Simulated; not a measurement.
# Simulated STM of Ag(221), part 2 of 3

Aim: Tersoff-Hamann images and vacuum spectra of Ag(221).

Plane-wave DFT, PBEsol, built-in PAW (the session's first sound run).

So far, work function, upper face (eV): step 2 (relaxation) 4.38.

## 3. Images and spectra

This step: plane-wave DFT, PBEsol, built-in PAW; Tersoff-Hamann images.

In the Tersoff-Hamann model the current follows the density of the states between the Fermi level and the bias, at the tip's place. That density is a faint tail, so the mesh is dense, empty bands are added and converged tightly, and narrow windows give the spectrum.

input.yaml reads:

```yaml
crystal:
  lattice:
    - [2.89206674, 0.0, 0.0]
    - [0.0, 8.67620021, 0.0]
    - [0.0, 0.0, 25.8616666667]
  atoms:
    - { symbol: Ag, position: [0.5, 0.83333333, 0.3286717793] }
    - { symbol: Ag, position: [0.0, 0.11111111, 0.3550299671] }
    - { symbol: Ag, position: [0.5, 0.38888889, 0.3813881549] }
    - { symbol: Ag, position: [0.0, 0.66666667, 0.4077463427] }
    - { symbol: Ag, position: [0.5, 0.9429077365, 0.4322884347] }
    - { symbol: Ag, position: [0.0, 0.2223370588, 0.4580658093] }
    - { symbol: Ag, position: [0.5, 0.5027880096, 0.4847024815] }
    - { symbol: Ag, position: [0.0, 0.7783098086, 0.5110159897] }
    - { symbol: Ag, position: [0.5, 0.0564341137, 0.5348810076] }
    - { symbol: Ag, position: [0.0, 0.3357045321, 0.559952608] }
    - { symbol: Ag, position: [0.5, 0.6183317065, 0.5902263398] }
    - { symbol: Ag, position: [0.0, 0.8928467344, 0.6136737217] }
    - { symbol: Ag, position: [0.5, 0.1648363189, 0.6377340801] }
    - { symbol: Ag, position: [0.0, 0.4359195863, 0.6606101415] }
kpoints:
  mp_grid: { grid: [20, 8, 1] }
hamiltonian:
  xc: pbesol
scf:
  occupations: { method: fermi_dirac, width: 0.05 }
  convergence: { dr2_threshold: 1.0e-09 }
  n_extra_bands: 28
efield:
  axis: 3
  dipole_correction: true
  ramp_position: 0.97
  ramp_width: 0.06
output:
  band_densities:
    - { e_range: [-0.3, 0] }
    - { e_range: [-1.0, 0] }
    - { e_range: [-2.0, 0] }
    - { e_range: [0, 0.3] }
    - { e_range: [0, 1.0] }
    - { e_range: [0, 2.0] }
    - { e_range: [-2.0, -1.8] }
    - { e_range: [-1.8, -1.6] }
    - { e_range: [-1.6, -1.4] }
    - { e_range: [-1.4, -1.2] }
    - { e_range: [-1.2, -1.0] }
    - { e_range: [-1.0, -0.8] }
    - { e_range: [-0.8, -0.6] }
    - { e_range: [-0.6, -0.4] }
    - { e_range: [-0.4, -0.2] }
    - { e_range: [-0.2, 0.0] }
    - { e_range: [0.0, 0.2] }
    - { e_range: [0.2, 0.4] }
    - { e_range: [0.4, 0.6] }
    - { e_range: [0.6, 0.8] }
    - { e_range: [0.8, 1.0] }
    - { e_range: [1.0, 1.2] }
    - { e_range: [1.2, 1.4] }
    - { e_range: [1.4, 1.6] }
    - { e_range: [1.6, 1.8] }
    - { e_range: [1.8, 2.0] }
  band_residual_tolerance: 0.0001
  dos: { projected: true, e_range: [-5, 4] }
  write_potential: true
  write_density: true
  volumetric_format: npy
```

Command:

```
$ dft run input.yaml --threads 8 --pin off --max-ram 12288MiB --backend cpu --events-out ev --progress --plain --runs-dir out
```

Numbers of over 12 decimals in the logs are rounded to 6 here.

Output:

```text
[...]
Crystal: 14 atoms, lattice volume = 648.925 Å³
Basis set: ecut = 420 eV, 12699 PW (Γ)
Bands: 161, of which v1, the nominal top of the filled ones, is band 133 counted from 1 (132 counted from 0)
Symmetry: 2 space group operations
[...]
k-points: 55 of 160 (time reversal used)
[...]
SCF iter   1: F=—  HF=-105307.899571 eV  |F-HF|=—  |Δ(HF+E_count)|=         —  Δρ=5.39e-3  dr2=1.91e-1  ethr=1.77e-3  p=-0.009 e·Å  D=-2.54e-3 V/Å  ΔV_dip=0.07 eV  dr2_dipole=7.67e-4  V_vac-E_F(+/−)=4.42/4.35 eV  ⟨swp⟩=6.9  Hψ=35666  notcnv=0  defer=659
[...]
SCF iter  10: F=-105307.861443 eV  HF=-105307.861443 eV  |F-HF|=0.00e0  |Δ(HF+E_count)|=  2.62e-10  Δρ=1.12e-7  dr2=7.30e-11  ethr=1.00e-12  p=-0.005 e·Å  D=-1.49e-3 V/Å  ΔV_dip=0.04 eV  dr2_dipole=2.94e-13  V_vac-E_F(+/−)=4.39/4.35 eV  ⟨swp⟩=19.9  Hψ=41414  notcnv=0
SCF 1 converged in 10 iterations: F = -105307.861443 eV  dr2 = 7.30e-11
[...]
SCF converged after 10 iterations
Free energy (F): -105307.861443 eV
[...]
Internal energy: -105307.822771 eV  (E = F + TS)
E sigma→0 (E₀):  -105307.842107 eV
Entropy (-TS):   -0.038672 eV (-2.762 meV/atom)
Fermi energy:    3.577757 eV
Dipole field:    D = -0.001494 V/Å  (p = -0.005357 e·Å, saw-weighted, corrected)
Work function:   Φ+ = 4.3912 eV   Φ− = 4.3526 eV
[...]
--- Band table (eV; the first three rows and the last of 55) ---
  k-point 0: bands = [... 129 lower, 0.8245, 0.9040, 0.9068, 1.1277, 1.9312, 2.6999, 3.1822, 3.9426, ... 24 higher]
  k-point 1: bands = [... 129 lower, 0.8210, 0.8645, 0.8932, 1.3889, 1.8679, 2.6412, 3.3937, 3.8955, ... 24 higher]
  k-point 2: bands = [... 129 lower, 0.8195, 0.8614, 1.1405, 1.6308, 1.9826, 2.6576, 3.5767, 3.8594, ... 24 higher]
  k-point 54: bands = [... 129 lower, 3.4022, 4.2200, 4.2232, 4.2698, 4.2819, 5.1502, 5.1852, 5.8232, ... 24 higher]
--- Band densities, each state counted as filled ---
  window                                       electrons  max residual (eV)  cut levels
  e_range: [-0.3, 0]                            0.900000             4.4e-6           0
  e_range: [-1, 0]                              3.650000             4.4e-6           0
  e_range: [-2, 0]                              6.850000             4.4e-6           0
  e_range: [0, 0.3]                             1.312500             1.9e-5           0
  e_range: [0, 1]                               4.537500             3.1e-5           0
  e_range: [0, 2]                               9.200000             3.1e-5           0
  e_range: [-2, -1.8]                           0.575000             1.6e-6           0
  e_range: [-1.8, -1.6]                         0.762500             2.3e-6           0
  e_range: [-1.6, -1.4]                         0.500000             1.9e-6           0
  e_range: [-1.4, -1.2]                         0.800000             1.5e-6           0
  e_range: [-1.2, -1]                           0.562500             9.8e-7           0
  e_range: [-1, -0.8]                           0.750000             2.2e-6           0
  e_range: [-0.8, -0.6]                         0.537500             2.2e-6           0
  e_range: [-0.6, -0.4]                         0.725000             1.9e-6           0
  e_range: [-0.4, -0.2]                         0.937500             2.2e-6           0
  e_range: [-0.2, 0]                            0.700000             4.4e-6           0
  e_range: [0, 0.2]                             0.912500             1.8e-5           0
  e_range: [0.2, 0.4]                           0.737500             2.5e-5           0
  e_range: [0.4, 0.6]                           1.000000             2.7e-5           0
  e_range: [0.6, 0.8]                           0.912500             2.8e-5           0
  e_range: [0.8, 1]                             0.975000             3.1e-5           0
  e_range: [1, 1.2]                             0.800000             2.0e-5           0
  e_range: [1.2, 1.4]                           0.687500             1.7e-5           0
  e_range: [1.4, 1.6]                           0.900000             3.0e-5           0
  e_range: [1.6, 1.8]                           1.287500             2.1e-5           0
  e_range: [1.8, 2]                             0.987500             1.9e-5           0
```

Elapsed: 4.7 min, on 8 threads of Arm Neoverse N1, shared host; peak memory 7.5 GiB.

Reading the cycles: dr2 is the Hartree energy of the density residual (eV), the measure of convergence; HF is the Harris–Foulkes estimate of the energy, which meets the free energy F at convergence.

Numbers from this step:

```yaml
energy_at_zero_smearing: -105307.8421 eV
work_function_upper_face: 4.391 eV
work_function_lower_face: 4.353 eV
dipole_along_the_normal: -0.005357 e·Å
decay_constant_at_minus_0p3_v: 1.128 Å⁻¹
decay_constant_at_minus_1_v: 1.164 Å⁻¹
decay_constant_at_minus_2_v: 1.196 Å⁻¹
decay_constant_at_plus_0p3_v: 1.124 Å⁻¹
decay_constant_at_plus_1_v: 1.037 Å⁻¹
decay_constant_at_plus_2_v: 0.9462 Å⁻¹
step_between_the_vacuum_levels: 0.03862 eV
```

Tip height over the top atom over a1 and a2. Constant current at the density 5.006e-06 e/Å^3, sample bias +1 V.

Ten even steps from '0' (4.37 Å) to '9' (5.29 Å), each cell a mean:
```
11111111111111111111
00000000000000000000
00000000000000000000
00000000000000000000
00000000000000000000
22222222222222222222
33333333333333333333
55555555555555555555
66666666666666666666
88888877777777788888
88888888888888888888
99999999999999999999
99999999999999999999
99999999999999999999
99999999999999999999
99999999999999999999
88888888888888888888
77777777777777777777
77777777777777777777
55555555555555555555
44444444444444444444
33333333333333333333
```
Columns: a1 from 0 to 0.95; rows upwards: a2 from 0 to 0.967.

Tip height over the top atom over a1 and a2. Constant current at the density 8.608e-04 e/Å^3, sample bias +2 V.

Values in Å, 12 rows by 16 columns, each cell a mean:
```
2.31 2.31 2.31 2.31 2.32 2.32 2.32 2.32 2.32 2.32 2.32 2.32 2.31 2.31 2.31 2.31
2.15 2.15 2.15 2.15 2.15 2.14 2.14 2.14 2.14 2.14 2.14 2.14 2.15 2.15 2.15 2.15
2.19 2.19 2.19 2.18 2.18 2.17 2.17 2.16 2.16 2.16 2.17 2.17 2.18 2.18 2.19 2.19
2.60 2.60 2.59 2.59 2.58 2.57 2.57 2.57 2.57 2.57 2.57 2.58 2.58 2.59 2.59 2.60
3.07 3.07 3.07 3.06 3.06 3.05 3.05 3.04 3.04 3.04 3.05 3.05 3.06 3.06 3.07 3.07
3.33 3.33 3.33 3.32 3.32 3.31 3.31 3.30 3.30 3.31 3.31 3.31 3.32 3.32 3.33 3.33
3.43 3.43 3.43 3.42 3.42 3.41 3.41 3.41 3.41 3.41 3.41 3.41 3.42 3.42 3.43 3.43
3.38 3.38 3.38 3.37 3.37 3.36 3.36 3.36 3.36 3.36 3.36 3.37 3.37 3.37 3.38 3.38
3.20 3.20 3.20 3.19 3.19 3.19 3.18 3.18 3.18 3.18 3.18 3.19 3.19 3.19 3.20 3.20
2.96 2.96 2.96 2.96 2.96 2.96 2.96 2.96 2.96 2.96 2.96 2.96 2.96 2.96 2.96 2.96
2.72 2.72 2.72 2.73 2.73 2.73 2.73 2.74 2.74 2.74 2.73 2.73 2.73 2.72 2.72 2.72
2.52 2.52 2.52 2.53 2.53 2.53 2.54 2.54 2.54 2.54 2.54 2.53 2.53 2.53 2.52 2.52
```
Columns: a1 from 0 to 0.95; rows upwards: a2 from 0 to 0.967.

Tip height over the top atom over a1 and a2. Constant current at the density 1.073e-06 e/Å^3, sample bias -1 V.

Ten even steps from '_' (4.61 Å) to '@' (5.23 Å), each cell a mean:
```
........................................
________________________________________
________________________________________
________________________________________
________________________________________
........................................
----------------------------------------
++++++++++++++++++++++++++++++++++++++++
****************************************
%%%%%%%%%%%%%%%%%%%%%%%%%%%%%%%%%%%%%%%%
@@@@@@@@@@@@@@@@@@@@@@@@@@@@@@@@@@@@@@@@
@@@@@@@@@@@@@@@@@@@@@@@@@@@@@@@@@@@@@@@@
@@@@@@@@@@@@@@@@@@@@@@@@@@@@@@@@@@@@@@@@
@@@@@@@@@@@@@@@@@@@@@@@@@@@@@@@@@@@@@@@@
@@@@@@@@@@@@@@@@@@@@@@@@@@@@@@@@@@@@@@@@
%%%%%%%%%%%%%%%%%%%%%%%%%%%%%%%%%%%%%%%%
%%%%%%%%%%%%%%%%%%%%%%%%%%%%%%%%%%%%%%%%
########################################
****************************************
========================================
----------------------------------------
::::::::::::::::::::::::::::::::::::::::
```
Columns: a1 from 0 to 0.95; rows upwards: a2 from 0 to 0.967.

Tip height over the top atom over a1 and a2. Constant current at the density 1.359e-06 e/Å^3, sample bias -2 V.

Ten even steps from '0' (4.56 Å) to '9' (5.24 Å), each cell a mean:
```
11111111111111111111
00000000000000000000
00000000000000000000
00000000000000000000
00000000000000000000
22222222222222222222
33333333333333333333
55555555555555555555
77777777777777777777
88888888888888888888
99999999999999999999
99999999999999999999
99999999999999999999
99999999999999999999
99999999999999999999
88888888888888888888
88888888888888888888
77777777777777777777
66666666666666666666
44444444444444444444
33333333333333333333
22222222222222222222
```
Columns: a1 from 0 to 0.95; rows upwards: a2 from 0 to 0.967.

Density over a1 and a2. Constant height 5 Å over the top atom, sample bias +2 V.

Ten even steps from '0' (0.58 × 1e-5 e/Å³) to '9' (3.82 × 1e-5 e/Å³), each cell a mean:
```
00000000000000000000
00000000000000000000
00000000000000000000
00000000000000000000
00000000000000000000
11111111111111111111
33333333333333333333
44444444444444444444
66666666666666666666
77777777777777777777
99999999999999999999
99999999999999999999
99999999999999999999
99999999999999999999
88888888888888888888
66666666666666666666
55555555555555555555
33333333333333333333
22222222222222222222
11111111111111111111
11111111111111111111
00000000000000000000
```
Columns: a1 from 0 to 0.95; rows upwards: a2 from 0 to 0.967.

The local density of states 4 A over the top atom by energy, zero at the Fermi level; values in e/(Å³ eV):

| energy (eV) | mean over the cell | over Ag (atom 14) |
| --- | --- | --- |
| -1.90 | 2.8e-6 | 6.7e-6 |
| -1.70 | 5.2e-6 | 1.2e-5 |
| -1.50 | 3.2e-6 | 7.1e-6 |
| -1.30 | 3.5e-6 | 8.1e-6 |
| -1.10 | 4.8e-6 | 1.1e-5 |
| -0.90 | 9.4e-6 | 1.7e-5 |
| -0.70 | 1.0e-5 | 1.7e-5 |
| -0.50 | 6.6e-6 | 1.4e-5 |
| -0.30 | 1.9e-5 | 3.6e-5 |
| -0.10 | 1.1e-5 | 2.2e-5 |
| 0.10 | 2.1e-5 | 4.4e-5 |
| 0.30 | 3.3e-5 | 7.3e-5 |
| 0.50 | 4.5e-5 | 9.0e-5 |
| 0.70 | 5.1e-5 | 9.4e-5 |
| 0.90 | 5.4e-5 | 1.0e-4 |
| 1.10 | 4.3e-5 | 7.6e-5 |
| 1.30 | 4.7e-5 | 8.2e-5 |
| 1.50 | 3.3e-5 | 5.2e-5 |
| 1.70 | 1.5e-4 | 3.8e-4 |
| 1.90 | 1.8e-4 | 4.1e-4 |

States from 0 to 2 eV. The planar mean of the window's density by height over the top atom:

| height over the top atom (Å) | planar mean of the window's density (e/Å³) |
| --- | --- |
| 1.50 | 0.0114 |
| 1.75 | 0.00777 |
| 2.00 | 0.00514 |
| 2.25 | 0.00333 |
| 2.50 | 0.00214 |
| 2.75 | 0.00136 |
| 3.00 | 8.6e-4 |
| 3.25 | 5.4e-4 |
| 3.50 | 3.4e-4 |
| 3.75 | 2.1e-4 |
| 4.00 | 1.3e-4 |
| 4.25 | 8.2e-5 |
| 4.50 | 5.1e-5 |
| 4.75 | 3.2e-5 |
| 5.00 | 2.0e-5 |
| 5.25 | 1.2e-5 |
| 5.50 | 7.6e-6 |
| 5.75 | 4.7e-6 |
| 6.00 | 3.0e-6 |
| 6.25 | 1.9e-6 |
| 6.50 | 1.2e-6 |
| 6.75 | 7.3e-7 |
| 7.00 | 4.7e-7 |

Projected DOS per atom over height of the atomic layer and energy from the Fermi level. Layers: Ag Ag Ag Ag Ag Ag Ag Ag Ag Ag Ag Ag Ag Ag from below.

Values in states/eV, 22 rows by 14 columns, each cell a mean:
```
0.05 0.08 0.07 0.06 0.08 0.07 0.06 0.07 0.07 0.09 0.06 0.07 0.09 0.05
0.07 0.08 0.08 0.05 0.08 0.06 0.07 0.07 0.06 0.07 0.06 0.08 0.08 0.08
0.09 0.10 0.11 0.08 0.10 0.10 0.10 0.10 0.10 0.10 0.08 0.11 0.10 0.10
0.12 0.14 0.13 0.12 0.11 0.11 0.13 0.13 0.11 0.11 0.12 0.12 0.14 0.12
0.17 0.13 0.11 0.11 0.11 0.14 0.12 0.11 0.14 0.11 0.10 0.11 0.12 0.16
0.26 0.21 0.16 0.19 0.17 0.22 0.20 0.19 0.22 0.18 0.19 0.16 0.20 0.25
0.20 0.17 0.17 0.14 0.16 0.16 0.13 0.14 0.16 0.16 0.14 0.16 0.16 0.19
0.24 0.19 0.18 0.17 0.19 0.17 0.17 0.18 0.17 0.20 0.17 0.18 0.19 0.23
0.29 0.24 0.24 0.22 0.25 0.22 0.20 0.20 0.22 0.25 0.22 0.24 0.23 0.28
0.26 0.22 0.22 0.18 0.19 0.20 0.16 0.17 0.20 0.19 0.17 0.22 0.21 0.26
0.27 0.25 0.25 0.21 0.21 0.22 0.20 0.20 0.22 0.21 0.22 0.25 0.24 0.27
0.29 0.29 0.24 0.23 0.25 0.22 0.21 0.22 0.23 0.24 0.23 0.24 0.29 0.27
0.24 0.20 0.22 0.20 0.18 0.17 0.20 0.19 0.17 0.18 0.20 0.22 0.21 0.23
0.30 0.21 0.25 0.21 0.22 0.20 0.21 0.21 0.20 0.22 0.22 0.25 0.22 0.28
0.25 0.21 0.27 0.20 0.20 0.19 0.23 0.22 0.19 0.20 0.20 0.27 0.21 0.24
0.22 0.25 0.27 0.23 0.20 0.20 0.25 0.23 0.21 0.20 0.24 0.28 0.25 0.23
1.70 1.89 2.03 1.96 1.74 1.94 1.91 1.96 1.89 1.86 1.96 2.10 2.01 1.93
4.18 4.02 3.63 3.19 3.40 3.20 3.00 2.90 3.24 3.16 3.30 3.50 3.65 3.83
4.69 3.66 3.73 2.78 2.49 2.53 2.64 2.68 2.52 2.65 2.85 3.58 3.69 3.98
4.37 3.11 3.90 2.75 2.18 2.20 2.55 2.55 2.23 2.32 2.85 3.78 3.20 3.99
3.95 3.90 3.57 3.23 3.08 3.01 2.74 2.90 2.82 2.65 3.09 3.49 3.40 3.38
2.73 2.76 2.76 3.40 2.85 2.98 3.35 3.29 3.17 2.99 3.22 2.83 2.77 2.96
```
Columns: height of the atomic layer (Å) from 8.5 to 17.1 (not evenly spaced); rows upwards: energy from the Fermi level (eV) from -4.97 to 3.92.

Band density in the cb plane at fractional x = 0.000, with atoms of Ag within 0.2 Å of it.

Ten steps, logarithmic in the rise over the least value, from '0' (0.00 × 1e-2 Å⁻³) to '9' (2.56 × 1e-2 Å⁻³), each cell a mean:
```
01234455544455555555665544566555432100000000
11234555544555555555665537897665421100000000
12345555544455555555555436997665321000000000
12345555554555555567765544776664321000000000
12345555555555544579975544555654321000000000
11234555555666544469975555555544321000000000
01234455555788644456655555555543321000000000
01123444545899645555555556655544322100000000
00122334444688645555555566655554432110000000
00012234445565555565555555555555543210000000
00011234455555555666555555555556654311000000
00011234455555556666555555544676664321000000
00012344555555556665555555445897665321000000
00012345555555566665556765445787654321000000
00012345555555566655568986544555554321000000
00112345555555666555568986544445543211000000
00123455555445678755557765544455443210000000
00123456555445799865555555445555433210000000
00124566665444689865555554445555432110000000
01134566886434566555555554455555432110000000
01234566887434455555555554455555432100000000
01234555665344555555566554555555432100000000
01234455544445555555666554555555432100000000
```
Columns run along c (16.0 Å, from fractional 0.24 to 0.85 of the cell), rows up along b (8.7 Å). Atoms in or near the plane, at fractional coordinates: Ag at (0.36, 0.11), Ag at (0.41, 0.67), Ag at (0.46, 0.22), Ag at (0.51, 0.78), Ag at (0.56, 0.34), Ag at (0.61, 0.89), Ag at (0.66, 0.44).

Band density in the cb plane at fractional x = 0.000, with atoms of Ag within 0.2 Å of it.

Ten steps, logarithmic in the rise over the least value, from '0' (0.00 Å⁻³) to '9' (0.11 Å⁻³), each cell a mean:
```
01234555544445555445555444666554321100000000
11244555544445555555555446897554321000000000
12345555544445555555555446997664321000000000
12345555554445555567765545776654321000000000
12345555555555555579975555555554321000000000
11234555555566555569975555555543221000000000
01234455555788555557665555555543221000000000
01123344555799655555555555555544321100000000
00112334455688655555555555555554432110000000
00012234455565555555555555555555543210000000
00011234455555555555555555555556654210000000
00011234455555555555555554445676664321000000
00011234555555455555555555445898665321000000
00011234555555455555557775445797664321000000
00012344555555555555568986444565654321000000
00012345555555556555579986444455554210000000
00123455555555678755567775444555543210000000
00123456555545799865555555445555443210000000
00124566665445689765555554455555442110000000
01134566886445566555555544455555432110000000
01234566997544555555555544455555432100000000
01234565775444555555555544555555432100000000
01234555554445555445555544555555432100000000
```
Columns run along c (16.0 Å, from fractional 0.24 to 0.85 of the cell), rows up along b (8.7 Å). Atoms in or near the plane, at fractional coordinates: Ag at (0.36, 0.11), Ag at (0.41, 0.67), Ag at (0.46, 0.22), Ag at (0.51, 0.78), Ag at (0.56, 0.34), Ag at (0.61, 0.89), Ag at (0.66, 0.44).

Band density in the cb plane at fractional x = 0.000, with atoms of Ag within 0.2 Å of it.

Ten steps, logarithmic in the rise over the least value, from '0' (0.00 Å⁻³) to '9' (0.22 Å⁻³), each cell a mean:
```
01234455544444444444444445676554321000000000
01234555544344444444444446897654321000000000
01234555544444444555554446997654311000000000
11244555544444445567764445776654210000000000
01234555554455445579975445555543210000000000
01234455555566445569975445555443210000000000
01123444555788544557654445554433211000000000
00122344455799644455554455554443221000000000
00012233455688654455444455555444332100000000
00011223445565554454444445545555443110000000
00001123445555444454444444444556653210000000
00001123455554444455444444445676654310000000
00001234455554444455555554446898664310000000
00001234455544444445557775445797664310000000
00011234555544444445568996444665654210000000
00012234555544456545578986444455543210000000
00012345555444688754567775444455443210000000
00112455555444699865555554444555432110000000
00123456665445689755555444445555432100000000
00123566886444566655444444445554432100000000
00123566997544555544444444455554322100000000
01123455776444444444444444455554321100000000
01234455554444444444444444555554321000000000
```
Columns run along c (16.0 Å, from fractional 0.24 to 0.85 of the cell), rows up along b (8.7 Å). Atoms in or near the plane, at fractional coordinates: Ag at (0.36, 0.11), Ag at (0.41, 0.67), Ag at (0.46, 0.22), Ag at (0.51, 0.78), Ag at (0.56, 0.34), Ag at (0.61, 0.89), Ag at (0.66, 0.44).

By hand: a state at energy E under a flat barrier decays with κ = 0.512 √(barrier in eV) Å⁻¹. For the window at +0.3 V the mean barrier is 4.39 − (+0.15) = 4.24 eV, so κ = 1.06 Å⁻¹ for states at the zone centre; the fit gives 1.12 Å⁻¹. It is larger, as for states with momentum along the surface, which decay faster.

Over the biases and setpoints the corrugation runs from 0.62 to 1.4 Å.

(Part 2 of 3 ends here.)

[Logs are printed without paths, hosts, clocks, repeated set-up lines and the standing remarks that a program may print on its own settings, such as how far it seeks lower states.]

[Hosts, paths, dates, database ids (printed as entryN), source tags and the programs' standing remarks are cut or masked in the printed files.]
